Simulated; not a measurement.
**PtS2 (1T monolayer): band gap by G0W0 on PBE**

How far does one-shot GW move the PBE gap of PtS2 (1T monolayer)?

Main program and level: unnamed code; PBE, then G0W0 on it, plane waves, PAW.

Report form: the programs' logs are mostly left out.

### Step 1. The starting structure

The cell holds 3 atoms: 1 Pt and 2 S. Its edges and angles: a = 3.541 Å, b = 3.541 Å, c = 28.200 Å, α = 90.0°, β = 90.0°, γ = 120.0°. Vacuum lies along c.

The structure was relaxed with PBE-D3(BJ). The runs that relaxed it are not among those shown. Spin-orbit coupling is left out unless a step names it. The default PAW set here is soft_2. Its files were made with PBE. The Coulomb interaction is cut off across the vacuum.

### Step 2. The PBE band structure

The cheap functional maps the bands first; the places of the edges decide which points the dearer methods must see.

This step: DFT, PBE, plane waves, PAW.

Input file input.yaml:

```yaml
crystal:
  lattice:
    - [3.5414133322, 0.0, 0.0]
    - [-1.7707066661, 3.066953911, 0.0]
    - [0.0, 0.0, 28.2]
  atoms:
    - { symbol: Pt, position: [0.0, 0.0, 0.5] }
    - { symbol: S, position: [0.3333333333, 0.6666666667, 0.5440360165] }
    - { symbol: S, position: [0.6666666667, 0.3333333333, 0.4559639835] }
  periodic: [true, true, false]
kpoints:
  mp_grid: { grid: [6, 6, 1] }
  band_path:
    path:
      - [0, 0, 0]
      - [0.5, 0, 0]
      - [0.3333333333333, 0.3333333333333, 0]
      - [0, 0, 0]
    npoints: 10
hamiltonian:
  xc: pbe
scf:
  occupations: { method: fermi_dirac, width: 0.02 }
  n_extra_bands: 5
output:
  eigenvalues: true
  write_density: true
  write_potential: true
  elf: true
  volumetric_format: npy
```

Run with:

```sh
$ dft run input.yaml --threads 4 --pin off --max-ram 17510MiB --backend cpu --events-out ev --progress --plain --runs-dir out
```

Elapsed: 2.8 s, on 4 threads of Arm Neoverse V1, shared host; peak memory 0.52 GiB.

This step gave:

* filled bands: 15
* gap: 1.820 eV
* valence top at: k = (0.150, 0.000, 0.000)
* conduction bottom at: k = (0.250, 0.000, 0.000)
* least direct gap: 1.941 eV
* cell height: 28.20 Å
* thickness between outer atoms: 2.484 Å
* ionisation potential (top face): 6.361 eV
* electron affinity (top face): 4.541 eV

The gap is indirect, with the least direct gap 0.12 eV higher.

The electronic bands at the labelled points (eV, zero at the top of the highest nominally filled band):

```csv
point,band 12,band 13,band 14,band 15,band 16,band 17,band 18,band 19
Γ,-0.81,-0.70,-0.23,-0.23,3.26,3.26,5.45,5.80
halfway,-2.02,-0.43,-0.35,-0.15,1.82,2.82,6.26,6.78
M,-2.11,-1.96,-1.67,-1.42,2.89,3.03,5.53,6.75
halfway,-2.23,-2.22,-1.09,-0.73,2.32,2.68,6.25,7.82
K,-2.45,-2.29,-0.69,-0.69,2.19,2.19,6.89,8.97
halfway,-2.05,-0.80,-0.45,0.00,2.11,2.22,6.94,7.01
Γ,-0.81,-0.70,-0.23,-0.23,3.26,3.26,5.45,5.80
```

Valence density in the ca plane at fractional y = 0.000, with atoms of Pt within 0.2 Å of it. It is the smooth field of the valence electrons, not physical close to the nuclei.

Ten steps, logarithmic in the rise over the least value, from '0' (0 e/Å³) to '9' (11 e/Å³), each cell a mean:
```
00000000000000000001247998631000000000000000
00000000000000000001235776421000000000000000
00000000000000000011233343322100000000000000
00000000000000000012332222332210000000000000
00000000000000000012332222332210000000000000
00000000000000000012233333332110000000000000
00000000000000000001234554321100000000000000
00000000000000000001236887521000000000000000
00000000000000000001248999631000000000000000
```
Columns run along c (16.0 Å, from fractional 0.19 to 0.76 of the cell), rows up along a (3.5 Å). Atoms in or near the plane, at fractional coordinates: Pt at (0.50, 0.00).

ELF in the ca plane at fractional y = 0.000, with atoms of Pt within 0.2 Å of it. It is the smooth field of the valence electrons, not physical close to the nuclei.

Ten even steps from '0' (0.00) to '9' (0.70), each cell a mean:
```
00000000000000000001358998642000000000000000
00000000000000000012334775433110000000000000
00000000000000001356764344576542100000000000
00000000000000014789985324799975200000000000
00000000000000024799986224799986310000000000
00000000000000013578875334788864100000000000
00000000000000000134544554454321000000000000
00000000000000000001346897432100000000000000
00000000000000000001369999742000000000000000
```
Columns run along c (16.0 Å, from fractional 0.19 to 0.76 of the cell), rows up along a (3.5 Å). Atoms in or near the plane, at fractional coordinates: Pt at (0.50, 0.00).

### Step 3. G0W0 on the 6×6×1 mesh

G0W0 replaces the xc potential by the self-energy, built once from these orbitals. Only a window of levels is corrected, while the sums run over the empty bands that the input names.

This step: G0W0 on PBE, plane waves, PAW.

input.yaml, the sections that differ from step 2:

```yaml
kpoints:
  mp_grid: { grid: [6, 6, 1] }
scf:
  occupations: { method: fixed }
  convergence: { dr2_threshold: 1.0e-10 }
gw:
  n_empty_bands: 283
  ecut_chi: 55.0
  qp_bands: [v2, c2]
  qp_kpoints: band_edges
  screening: { model: contour_deformation }
# crystal, hamiltonian: as in step 2
# output: removed
```

Run time: 56 s. Hardware: 4 threads; peak memory 1.6 GiB; 3.6 min of CPU time.

This step gave:

```yaml
bands_summed: 298
plane_waves_in_the_screening_matrix: 287
q_points_in_the_mesh: 36
g0w0_gap_on_the_mesh: 3.106 eV
k_of_the_valence_top: 0.1667, 0.1667, 0
k_of_the_conduction_bottom: 0, 0.1667, 0
starting_gap_on_the_mesh: 2.082 eV
z_at_the_valence_top: 0.7166
z_at_the_conduction_bottom: 0.7309
least_direct_g0w0_gap_on_the_computed_points: 3.121 eV
```

The gap on the mesh goes from 2.08 eV to 3.11 eV, a correction of +1.02 eV. Between the two edge states, bare exchange in place of the xc potential would open the gap by 6.06 eV, and correlation takes back 5.04 eV. The start differs from the 1.82 eV found before because this mesh misses an edge.

Limits: finite bands, cutoff and mesh; coarse mesh for a sheet; no spin polarisation; d states lean on the start; no spin-orbit coupling. v1 is the top filled band, c1 the lowest empty one. Levels before and after the correction, in eV, zero at the valence-band top of each column:

```csv
,conduction bottom,valence top
Kohn-Sham,2.08,0.00
G0W0,3.11,0.00
```

```csv
,level,occupation,energy (eV)
Kohn-Sham,(0 0.167 0) v2,2,-0.162
Kohn-Sham,(0 0.167 0) v1,2,-0.007
Kohn-Sham,(0 0.167 0) c1,0,2.082
Kohn-Sham,(0 0.167 0) c2,0,2.919
Kohn-Sham,(0.167 0.167 0) v2,2,-0.452
Kohn-Sham,(0.167 0.167 0) v1,2,0.000
Kohn-Sham,(0.167 0.167 0) c1,0,2.111
Kohn-Sham,(0.167 0.167 0) c2,0,2.226
G0W0,(0 0.167 0) v2,2,-0.108
G0W0,(0 0.167 0) v1,2,-0.015
G0W0,(0 0.167 0) c1,0,3.106
G0W0,(0 0.167 0) c2,0,4.026
G0W0,(0.167 0.167 0) v2,2,-0.473
G0W0,(0.167 0.167 0) v1,2,0.000
G0W0,(0.167 0.167 0) c1,0,3.139
G0W0,(0.167 0.167 0) c2,0,3.298
```

The parts of the quasiparticle energy at the two band edges (eV; QP = start + Σx + Σc − Vxc):

```csv
run,edge,start,Σx,Σc,Vxc,Z,QP
G0W0,valence top,-6.36,-20.77,2.40,-18.15,0.72,-6.59
G0W0,conduction bottom,-4.28,-16.24,-2.64,-19.68,0.73,-3.48
```

### Step 4. What spin-orbit coupling does to the gap

The many-body steps leave out spin-orbit coupling, so its effect is taken from a two-component run, with twice the bands.

This step: DFT, PBE with spin-orbit coupling, plane waves, PAW.

input.yaml, the sections that differ from step 3:

```yaml
kpoints:
  mp_grid: { grid: [6, 6, 1] }
  band_path:
    path:
      - [0.0, 0.0, 0.0]
      - [0.5, 0.0, 0.0]
      - [0.3333333333, 0.3333333333, 0.0]
      - [0.15, 0.0, 0.0]
      - [0.25, 0.0, 0.0]
      - [0.2, 0.0, 0.0]
    npoints: 1
scf:
  occupations: { method: fixed }
  n_extra_bands: 10
magnetization:
  noncollinear: true
  spin_orbit: true
output:
  eigenvalues: true
  write_density: true
  write_potential: true
  elf: true
  volumetric_format: npy
# crystal, hamiltonian: as in step 3
# gw: removed
```

It took 9.9 s on 4 threads; peak memory 1.1 GiB.

This step gave:

- gap: 1.781 eV
- valence top at: k = (0.150, 0.000, 0.000)
- conduction bottom at: k = (0.250, 0.000, 0.000)
- least direct gap: 1.861 eV
- cell height: 28.20 Å
- thickness between outer atoms: 2.484 Å
- ionisation potential (top face): 6.290 eV
- electron affinity (top face): 4.509 eV

The gap stands −0.04 eV against PBE.

With spin-orbit coupling the PBE gap goes from 1.820 eV to 1.781 eV, a change of −0.040 eV, read at the same corners and edge points and on the mesh. Added to the G0W0 gap, 3.106 eV, it gives 3.067 eV.

### Step 5. Results

```yaml
pbe_gap: 1.82 eV, indirect
g0w0_gap_on_the_mesh: 3.11 eV, from k = (0.167, 0.167, 0.000) to k = (0.000, 0.167, 0.000)
with_the_spin_orbit_change: 3.07 eV
gw_settings: 6×6×1 mesh, 283 empty bands, screening to 55 eV
known_limits: not at the basis limit; coarse mesh for a sheet; no spin polarisation; d states lean on the start
```

In words: The starting gap on the GW mesh lies 0.26 eV above that of the first step, which used other files or more points, so the gap over the zone is lower by roughly that much. G0W0 changes the gap by +1.02 eV, from 2.08 eV to 3.11 eV on the mesh: the valence edge shifts by −0.22 eV and the conduction edge by +0.80 eV on the run's own scale; in a sheet such absolute shifts are far from their band limit. Z is 0.72 and 0.73 at the edges, as usual for well-defined quasiparticles. The GW step took 56 s, about 20 times the 2.8 s of the PBE step. The run is at finite bands, cutoff and mesh; with a second rung (129 bands and 30 eV gave 3.09 eV, 298 bands and 55 eV 3.11 eV), a line in one over the bands estimates the limit at 3.12 eV on this mesh. The mesh in the plane is coarse for a sheet; gap and any exciton binding can still move on denser ones. The runs have no spin polarisation. For a closed low-spin shell that is the natural state; where a d or f shell is open it is a constraint, and the gap is then not the crystal's own. With d states at the gap, one-shot GW leans hard on its start.

[Paths, hosts, dates, memory and timing lines, banners, echoed tables and standing remarks are left out of the program output.]

[Logs are printed without paths, hosts, clocks, repeated set-up lines and the standing remarks that a program may print on its own settings, such as how far it seeks lower states.]

[Runs of the session that timed out or met a known fault of the program may be left out.]

[Cells called generated may have been cut or substituted from an entry of the Crystallography Open Database or the Materials Project.]

[Hosts, paths, dates, database ids (printed as entryN), source tags and the programs' standing remarks are cut or masked in the printed files.]
